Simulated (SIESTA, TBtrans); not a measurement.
# Transport through 13 atomic layers of GaAs(001), As-terminated, between Pt(100) leads (relaxed at zero bias, lead layers held), part 2 of 3

Aim: how much does the transmission of 13 atomic layers of GaAs(001), As-terminated, between Pt(100) leads (relaxed at zero bias, lead layers held) hang on the level of theory, and what does each level cost? The current runs along the third cell vector; the first and last atoms are layers of the leads.

SIESTA 5.4.2 and TBtrans 5.4.2; PBE, numerical atomic orbitals (DZP), PseudoDojo norm-conserving files converted to PSML; other levels are named step by step (the session's first sound run).

So far. Step 2 (Relaxation with the leads held): The path lists 6 of the run's 7 geometries; the energy of the last one is missing from the table. From the first geometry to the last the energy changes by -0.365 eV. Step 3 (Bulk run of the lead): SIESTA lists orbital radii in bohr. The longest on the lead's atoms, 6.39 bohr, is 3.38 Å, so two such orbitals overlap up to 6.77 Å; the nearest atoms of layers two apart are 10.12 Å apart.

### 4. The junction at zero bias, case PBE, DZP, periodic

This step: PBE, numerical atomic orbitals (DZP), PseudoDojo norm-conserving files converted to PSML; periodic run of the junction (SIESTA 5.4.2).

System of this step: 13 atomic layers of GaAs(001), As-terminated, between Pt(100) leads as built, then relaxed. The cell holds 39 atoms: 26 Pt, 7 As and 6 Ga. Cell: a = 3.970 Å, b = 3.970 Å, c = 44.887 Å, α = 90.0°, β = 90.0°, γ = 90.0°. Regions: left electrode layer, 8 atoms (8 Pt); scattering region, 23 atoms (10 Pt, 7 As and 6 Ga); right electrode layer, 8 atoms (8 Pt). The structure's axis is c.

The junction runs as a periodic cell, and its Hamiltonian is saved for the transmission.

Contents of DEV.fdf:

```
SystemLabel DEV
NumberOfAtoms 39
NumberOfSpecies 3
%block ChemicalSpeciesLabel
  1 78 Pt
  2 33 As
  3 31 Ga
%endblock ChemicalSpeciesLabel
LatticeConstant 1.0 Ang
%block LatticeVectors
  3.970000 0.000000 0.000000
  0.000000 3.970000 0.000000
  0.000000 0.000000 44.886653
%endblock LatticeVectors
AtomicCoordinatesFormat Ang
%block AtomicCoordinatesAndAtomicSpecies
  0.000000 0.000000 0.992500 1
  1.985000 1.985000 0.992500 1
  1.985000 0.000000 2.977500 1
  0.000000 1.985000 2.977500 1
  0.000000 0.000000 4.962500 1
  1.985000 1.985000 4.962500 1
  1.985000 0.000000 6.947500 1
  0.000000 1.985000 6.947500 1
  0.000000 0.000000 8.939768 1
  1.985000 1.985000 8.890615 1
  1.985000 0.000000 10.833559 1
  0.000000 1.985000 11.007470 1
  -0.000000 -0.000000 12.553160 2
  1.985000 -0.000000 14.151730 3
  1.985000 1.985000 15.603436 2
  0.000000 1.985000 17.075446 3
  -0.000000 -0.000000 18.527397 2
  1.985000 -0.000000 19.989507 3
  1.985000 1.985000 21.450567 2
  -0.000000 1.985000 22.911775 3
  -0.000000 0.000000 24.373824 2
  1.985000 0.000000 25.825944 3
  1.985000 1.985000 27.297933 2
  0.000000 1.985000 28.750297 3
  0.000000 -0.000000 30.349736 2
  1.985000 0.000000 31.896224 1
  0.000000 1.985000 32.071157 1
  -0.000000 0.000000 33.966754 1
  1.985000 1.985000 34.019206 1
  1.985000 -0.000000 35.975390 1
  0.000000 1.985000 35.955211 1
  0.000000 0.000000 37.939153 1
  1.985000 1.985000 37.939153 1
  1.985000 0.000000 39.924153 1
  0.000000 1.985000 39.924153 1
  0.000000 0.000000 41.909153 1
  1.985000 1.985000 41.909153 1
  1.985000 0.000000 43.894153 1
  0.000000 1.985000 43.894153 1
%endblock AtomicCoordinatesAndAtomicSpecies
XC.Functional GGA
XC.Authors PBE
PAO.BasisSize DZP
PAO.EnergyShift 0.01 Ry
PAO.SplitNorm 0.15
Mesh.Cutoff 300 Ry
ElectronicTemperature 300 K
Spin non-polarized
MaxSCFIterations 200
SCF.MustConverge true
SCF.DM.Tolerance 0.0001
SCF.H.Tolerance 0.001 eV
SCF.Mixer.Method Pulay
SCF.Mixer.Weight 0.05
SCF.Mixer.History 10
WriteMullikenPop 1
%block kgrid.MonkhorstPack
  8 0 0 0.0
  0 8 0 0.0
  0 0 2 0.0
%endblock kgrid.MonkhorstPack
%block TS.Elecs
  Left
  Right
%endblock TS.Elecs
%block TS.Elec.Left
  HS ELEC.TSHS
  DM-init bulk
  chemical-potential Left
  semi-inf-direction -A3
  electrode-position 1
  bulk true
  Eta 0.0001 eV
  Out-of-core false
  tbt.Out-of-core false
%endblock TS.Elec.Left
%block TS.Elec.Right
  HS ELEC.TSHS
  DM-init bulk
  chemical-potential Right
  semi-inf-direction +A3
  electrode-position end -1
  bulk true
  Eta 0.0001 eV
  Out-of-core false
  tbt.Out-of-core false
%endblock TS.Elec.Right
%block TS.ChemPots
  Left
  Right
%endblock TS.ChemPots
%block TS.ChemPot.Left
  mu V/2
  contour.eq
    begin
      C-Left
      T-Left
    end
%endblock TS.ChemPot.Left
%block TS.Contour.C-Left
  part circle
  from -120.0 eV + V/2 to -10 kT + V/2
  points 40
  method g-legendre
%endblock TS.Contour.C-Left
%block TS.Contour.T-Left
  part tail
  from prev to inf
  points 10
  method g-fermi
%endblock TS.Contour.T-Left
%block TS.ChemPot.Right
  mu -V/2
  contour.eq
    begin
      C-Right
      T-Right
    end
%endblock TS.ChemPot.Right
%block TS.Contour.C-Right
  part circle
  from -120.0 eV - V/2 to -10 kT - V/2
  points 40
  method g-legendre
%endblock TS.Contour.C-Right
%block TS.Contour.T-Right
  part tail
  from prev to inf
  points 10
  method g-fermi
%endblock TS.Contour.T-Right
TS.Elecs.Neglect.Principal true
TS.Contours.Eq.Pole 2.5 eV
%block TS.Contours.nEq
  neq
%endblock TS.Contours.nEq
%block TS.Contour.nEq.neq
  part line
  from -|V|/2 - 5 kT to |V|/2 + 5 kT
  delta 0.02 eV
  method mid-rule
%endblock TS.Contour.nEq.neq
Diag.ParallelOverK true
SaveElectrostaticPotential true
DM.UseSaveDM true
SolutionMethod diagon
TS.HS.Save true
```

Command:

```
$ OMP_NUM_THREADS=1 mpirun -n 8 siesta DEV.fdf > periodic.scf0.out
```

What it wrote:

```text
[set-up: chosen lines alone; mixer, timer, moment and ruler lines and repeats of a warning are left out throughout]
                           *  WELCOME TO SIESTA  *
reinit: Reading from file DEV.fdf
reinit: System Label: DEV
Semicore shell(s) with  8 electrons included in the valence for Pt
Semicore shell(s) with 10 electrons included in the valence for As
Semicore shell(s) with 10 electrons included in the valence for Ga
# WARNING: This information might be incomplete!
siesta: System type = bulk
initatomlists: Number of atoms, orbitals, and projectors:     39   728  1066
redata: Spin configuration                          = none
redata: Mesh Cutoff                                 =   300.0000 Ry
redata: Max. number of SCF Iter                     =      200
Total number of electrons:   651.000000
siesta: k-grid: Number of k-points = 77
Attempting to read DM from file... Failed...
InitMesh: MESH = 48 x 48 x 480 = 1105920
InitMesh: Mesh cutoff (required, used) =   300.000   316.046 Ry
[...]
iscf     Eharris(eV)        E_KS(eV)     FreeEng(eV)     dDmax    Ef(eV) dHmax(eV)
   scf:    1  -105119.837870  -118406.165638  -118406.250032  0.994638  0.017426583.384094
   scf:    2  1256180.487714   301828.860083   301828.823767 50.209718 -1.200216**********
   scf:    3  -129591.800142  -123920.500955  -123920.561541 50.329035 -1.720923140.080101
   scf:    4  -120647.083073  -123846.767966  -123846.842338  0.707594 -1.672473263.407539
   scf:    5  -124116.980597  -124062.361661  -124062.448657  0.120154 -1.668184246.519258
   scf:    6  -124215.797675  -124913.109611  -124913.207491  0.415049 -1.617358 65.304993
   scf:    7  -124494.467322  -124895.750846  -124895.845772  0.277545 -1.761782 83.650730
   scf:    8  -122635.450345  -124388.337932  -124388.413546  0.385314 -1.718045204.013361
   scf:    9  -124039.170997  -124227.822808  -124227.887753  0.099379 -1.729231228.094319
   scf:   10  -124986.946521  -124654.424246  -124654.512869  0.121622 -1.869657147.563766
   scf:   11  -124534.055373  -124613.579018  -124613.670326  0.166273 -1.994814170.095910
   scf:   12  -125173.272774  -125013.492093  -125013.604300  0.245872 -2.352059 42.873488
   scf:   13  -124880.170538  -125005.349765  -125005.462663  0.148837 -2.455340 39.123776
   scf:   14  -125052.193213  -125035.064696  -125035.179267  0.089040 -2.481382 13.682426
   scf:   15  -125038.192303  -125040.255634  -125040.369485  0.063672 -2.529585  9.944446
   scf:   16  -125039.368190  -125040.100342  -125040.215911  0.039592 -2.612622 11.465598
   scf:   17  -125039.846068  -125041.109617  -125041.222790  0.037405 -2.642145  9.008991
   scf:   18  -125043.034213  -125042.513390  -125042.627683  0.009995 -2.655181  2.000029
   scf:   19  -125042.647906  -125042.620119  -125042.734972  0.005913 -2.669265  0.461979
   scf:   20  -125042.621129  -125042.621976  -125042.737183  0.002801 -2.677408  0.387019
   scf:   21  -125042.626256  -125042.624510  -125042.739915  0.002602 -2.680482  0.293356
   scf:   22  -125042.627010  -125042.626060  -125042.741574  0.001563 -2.681821  0.267871
   scf:   23  -125042.640253  -125042.635082  -125042.750617  0.005303 -2.677481  0.126846
   scf:   24  -125042.635491  -125042.635343  -125042.750911  0.000463 -2.677456  0.111792
   scf:   25  -125042.635145  -125042.635339  -125042.751064  0.001312 -2.678818  0.092021
   scf:   26  -125042.634745  -125042.635328  -125042.751130  0.000727 -2.679624  0.104376
   scf:   27  -125042.635448  -125042.635462  -125042.751342  0.000704 -2.680332  0.024759
   scf:   28  -125042.635419  -125042.635443  -125042.751361  0.000282 -2.680881  0.024795
   scf:   29  -125042.635445  -125042.635449  -125042.751386  0.000183 -2.681161  0.018980
   scf:   30  -125042.635444  -125042.635449  -125042.751394  0.000083 -2.681090  0.014366
   scf:   31  -125042.635430  -125042.635441  -125042.751410  0.000189 -2.681119  0.008038
   scf:   32  -125042.635431  -125042.635437  -125042.751419  0.000144 -2.681051  0.005630
   scf:   33  -125042.635429  -125042.635434  -125042.751425  0.000155 -2.680887  0.008293
   scf:   34  -125042.635427  -125042.635431  -125042.751427  0.000066 -2.680840  0.003706
   scf:   35  -125042.635427  -125042.635429  -125042.751428  0.000035 -2.680829  0.002394
   scf:   36  -125042.635415  -125042.635422  -125042.751429  0.000044 -2.680845  0.002478
   scf:   37  -125042.635413  -125042.635418  -125042.751429  0.000031 -2.680884  0.002548
   scf:   38  -125042.635410  -125042.635414  -125042.751430  0.000027 -2.680906  0.001545
   scf:   39  -125042.635403  -125042.635408  -125042.751431  0.000050 -2.680964  0.001284
   scf:   40  -125042.635405  -125042.635407  -125042.751431  0.000031 -2.680967  0.002175
   scf:   41  -125042.635408  -125042.635407  -125042.751431  0.000042 -2.680947  0.001098
   scf:   42  -125042.635411  -125042.635409  -125042.751431  0.000015 -2.680919  0.000774
SCF Convergence by DM+H criterion
max |DM_out - DM_in|         :     0.0000149210
max |H_out - H_in|      (eV) :     0.0007739983
SCF cycle converged after 42 iterations
[...]
siesta: E_KS(eV) =          -125042.6354
[...]
Max    0.384535    constrained
[...]
siesta: Final energy (eV):
siesta:  Band Struct. =  -19695.844677
siesta:       Kinetic =   51136.046973
siesta:       Hartree =  216825.153541
siesta:         Edftu =       0.000000
siesta:       Eso     =       0.000000
siesta:    Ext. field =       0.000000
siesta:         Exch. =  -23325.261854
siesta:         Corr. =   -1430.989278
siesta:     Bulk bias =       0.000000
siesta:   Exch.-corr. =  -24756.251132
siesta:  Ion-electron = -487167.601912
siesta:       Ion-ion =  118920.017120
siesta:       Ekinion =       0.000000
siesta: D3 dispersion =       0.000000
siesta:         Total = -125042.635409
siesta:         Fermi =      -2.680919
[...]
WARNING: BASIS_ENTHALPY and BASIS_HARRIS_ENTHALPY files are deprecated. They will be removed in future releases.
[...]
Job completed
Job completed
```

Elapsed: 25 min, on 8 MPI ranks of Arm Neoverse N1, shared host; peak memory 2.8 GiB.

This step gave:

```yaml
free_energy: -125042.7514 eV
fermi_energy: -2.681 eV
orbitals: 728
lead_step: -0.003602 eV
```

This run is periodic; the leads' self-energies come in only at the next step. Counted from each run's Fermi level, the end layer's on-site energies lie 0.0036 eV from those of the bulk electrode, a small step on average.

### 5. Transmission at zero bias, case PBE, DZP, periodic

This step: PBE, numerical atomic orbitals (DZP), PseudoDojo norm-conserving files converted to PSML; Hamiltonian of the periodic cell between leads' self-energies (TBtrans 5.4.2).

With the Hamiltonian fixed, the transmission follows on an energy grid along the real axis; no further self-consistency is needed.

Contents of TBT.fdf:

```
TS.Voltage 0 eV
TBT.HS DEV.TSHS
%block TBT.k
  14 0 0 0.0
  0 14 0 0.0
  0 0 1 0.0
%endblock TBT.k
%block TBT.Contour.line
  from -1.02 eV to 1.02 eV
  delta 0.04 eV
  method mid-rule
%endblock TBT.Contour.line
TBT.T.Bulk true
TBT.DOS.Gf true
TBT.T.Eig 0
TBT.Elecs.Eta 0.0001 eV
%include DEV.fdf
```

Command:

```
$ OMP_NUM_THREADS=1 mpirun -n 8 tbtrans TBT.fdf > periodic.tbt0.out
```

What it wrote:

```text
[set-up: chosen lines alone; mixer, timer, moment and ruler lines and repeats of a warning are left out throughout]
                           *  WELCOME TO TBtrans  *
reinit: Reading from file TBT.fdf
reinit: System Label: DEV
tbt: Number of transport k-points = 100
tbt: Electronic temperature (reference)             =  300.0000 K
tbt: No applied bias
tbt:           >> Electrodes <<
tbt: >> Left
tbt:   Chemical shift                               =    0.000000 eV
tbt:   Electronic temperature                       =  300.000000 K
tbt:   Electrode self-energy imaginary Eta          =  0.1000E-03 eV
tbt: >> Right
tbt:   Chemical shift                               =    0.000000 eV
tbt:   Electronic temperature                       =  300.000000 K
tbt:   Electrode self-energy imaginary Eta          =  0.1000E-03 eV
ts:              >> TBtrans contour <<
 Left principal cell is perfect!
 Right principal cell is perfect!
Region (23): [A]-device
  [ 9 -- 31 ]
  [ 1 -- 8 ]
  [ 9 -- 14 ]
  [ 32 -- 39 ]
  [ 25 -- 31 ]
Region (4): [TRI] device region
tbt: [memory] sum of electrode and sparse: 16.313 MB
tbt: Estimated file size of DEV.TBT.nc: 14.232 MB
[...]
Currents (ensure entire Fermi function window):
Left -> Right, V [V] / I [A]:  0.00000     V /  0.00000     A
Left -> Right, V [V] / P [W]:  0.00000     V /  0.00000     W
```

Wall time 7.5 min (8 MPI ranks); peak memory 0.48 GiB.

This step gave:

```
transmission at the Fermi level : 0.03645
open channels of the lead       : 4.118
conductance                     : 0.03299 G₀
conductance per area            : 1.62e13 S/m²
```

One spin. The transmission by energy, zero at the Fermi level:

```
energy (eV)  transmission
     -1.000        0.0591
     -0.960        0.0525
     -0.880        0.0551
     -0.840        0.0726
     -0.800        0.0526
     -0.720        0.0223
     -0.680        0.0205
     -0.640        0.0204
     -0.560        0.0198
     -0.520        0.0188
     -0.440        0.0184
     -0.400        0.0192
     -0.360        0.0194
     -0.280        0.0266
     -0.240        0.0309
     -0.200        0.0239
     -0.120        0.0267
     -0.080        0.0444
     -0.040        0.0282
      0.000        0.0365
      0.040        0.0301
      0.080        0.0322
      0.120        0.0347
      0.160        0.0494
      0.200        0.0394
      0.240        0.0384
      0.280        0.0412
      0.360        0.0316
      0.400        0.0352
      0.440        0.0407
      0.520        0.0540
      0.560        0.0622
      0.640        0.0975
      0.680        0.0900
      0.720        0.0920
      0.800         0.107
      0.840         0.128
      0.880         0.130
      0.960         0.158
      1.000         0.177
```

At the mean Fermi level; k in fractions of b1, b2. Transmission by k, the first 40 of 100 rows:

```
      k1       k2    weight         t
 -0.4286        0    0.0102    0.1097
 -0.3571        0    0.0102   0.06722
 -0.2857        0    0.0102   0.04905
 -0.2143        0    0.0102   0.07844
 -0.1429        0    0.0102   0.03061
-0.07143        0    0.0102    0.2966
       0        0  0.005102    0.5293
     0.5        0  0.005102   0.06575
 -0.4286  0.07143    0.0102   0.07618
 -0.3571  0.07143    0.0102   0.05443
 -0.2857  0.07143    0.0102   0.01647
 -0.2143  0.07143    0.0102   0.09484
 -0.1429  0.07143    0.0102    0.1798
-0.07143  0.07143    0.0102  0.007034
       0  0.07143    0.0102    0.2864
 0.07143  0.07143    0.0102  0.007034
  0.1429  0.07143    0.0102    0.1798
  0.2143  0.07143    0.0102   0.09484
  0.2857  0.07143    0.0102   0.01647
  0.3571  0.07143    0.0102   0.05443
  0.4286  0.07143    0.0102   0.07618
     0.5  0.07143    0.0102   0.02783
 -0.4286   0.1429    0.0102  0.001771
 -0.3571   0.1429    0.0102  0.001311
 -0.2857   0.1429    0.0102  0.002132
 -0.2143   0.1429    0.0102  0.002864
 -0.1429   0.1429    0.0102   0.04466
-0.07143   0.1429    0.0102     0.239
       0   0.1429    0.0102    0.0308
 0.07143   0.1429    0.0102     0.239
  0.1429   0.1429    0.0102   0.04466
  0.2143   0.1429    0.0102  0.002864
  0.2857   0.1429    0.0102  0.002132
  0.3571   0.1429    0.0102  0.001311
  0.4286   0.1429    0.0102  0.001771
     0.5   0.1429    0.0102   6.97e-4
 -0.4286   0.2143    0.0102   7.60e-6
 -0.3571   0.2143    0.0102   4.53e-5
 -0.2857   0.2143    0.0102   9.07e-4
 -0.2143   0.2143    0.0102  0.001575
```

Mulliken DOS an atom, one spin over height of the atomic layer and energy from the Fermi level.

Ten even steps from '_' (0.01 states/eV) to '@' (1.19 states/eV), each cell a mean:
```
......______________________......__
......______________________........
......______________________........
......______________________........
......______________________........
------::__________________..........
::....______________________....::..
--::....__________________....::--==
==--....__________________....--====
++--..______________________..--++**
##--....__________________....--**%%
##==....__________________....==##@@
%%==__..__________________..__==##@@
%%++....__________________....++%%@@
##==__..__________________..__==####
##==....__________________..__==****
##==__________________________==****
##==__..__________________..__==****
**==__________________________==**==
++==__________________________==++==
++==__________________________==++==
++==________________________..++**++
```
Columns: height of the atomic layer (Å) from 8.92 to 36.0 (not evenly spaced); rows upwards: energy from the Fermi level (eV) from -1 to 1.

One spin. Table of open channels of the lead by energy, zero at the Fermi level:

```
energy (eV)  open channels of the lead
     -1.000                       3.94
     -0.960                       3.92
     -0.880                       3.98
     -0.840                       3.83
     -0.800                       3.92
     -0.720                       4.00
     -0.680                       3.92
     -0.640                       4.12
     -0.560                       4.46
     -0.520                       4.26
     -0.440                       4.26
     -0.400                       4.26
     -0.360                       4.38
     -0.280                       4.67
     -0.240                       4.79
     -0.200                       5.02
     -0.120                       4.89
     -0.080                       4.75
     -0.040                       4.44
      0.000                       4.12
      0.040                       3.74
      0.080                       3.53
      0.120                       3.07
      0.200                       2.47
      0.240                       2.45
      0.280                       2.37
      0.360                       1.88
      0.400                       1.86
      0.440                       1.87
      0.520                       1.58
      0.560                       1.58
      0.640                       1.70
      0.680                       1.74
      0.720                       1.78
      0.800                       1.70
      0.840                       1.70
      0.880                       1.70
      0.960                       1.70
      1.000                       1.70
```

One spin; device region. The density of states, device by energy, zero at the Fermi level; read off at these points:

energy (eV), density of states, device (states/eV) and a bar from the least value:
```
   -1.000        7.7 ###################
   -0.920        7.1 #################
   -0.800        6.9 #################
   -0.720        6.7 ################
   -0.600        7.6 ###################
   -0.560        8.3 ######################
   -0.520        7.8 ####################
   -0.440        7.8 ####################
   -0.320        8.7 #######################
   -0.240       10.6 ##############################
   -0.160        9.5 ##########################
   -0.040        8.5 ######################
    0.000        9.8 ###########################
    0.040        7.6 ###################
    0.160        6.5 ###############
    0.240        6.1 #############
    0.320        5.6 ############
    0.440        2.9 ##
    0.480        6.4 ##############
    0.520        2.6 
    0.600        3.0 ##
    0.640        3.3 ###
    0.720        2.9 #
    0.800        2.5 
    0.920        2.7 #
    1.000        2.6 #
```

The conductance is 0.0330 G0. By hand: With G0 = 2e²/h = 77.48 µS, G = 0.0330 × 77.48 µS = 2.56 µS, a resistance of 391 kΩ a cell. Per area that is a resistance of 0.0617 Ω µm². The largest transmission lies at normal incidence, 0.53.

(Part 2 of 3 ends here.)

[Logs are printed without paths, hosts, clocks, repeated set-up lines and the standing remarks that a program may print on its own settings, such as how far it seeks lower states.]

[Hosts, paths, dates, database ids (printed as entryN), source tags and the programs' standing remarks are cut or masked in the printed files.]

[The hand estimate by Mott's formula is printed only where it lies within 25 % of the full integral.]
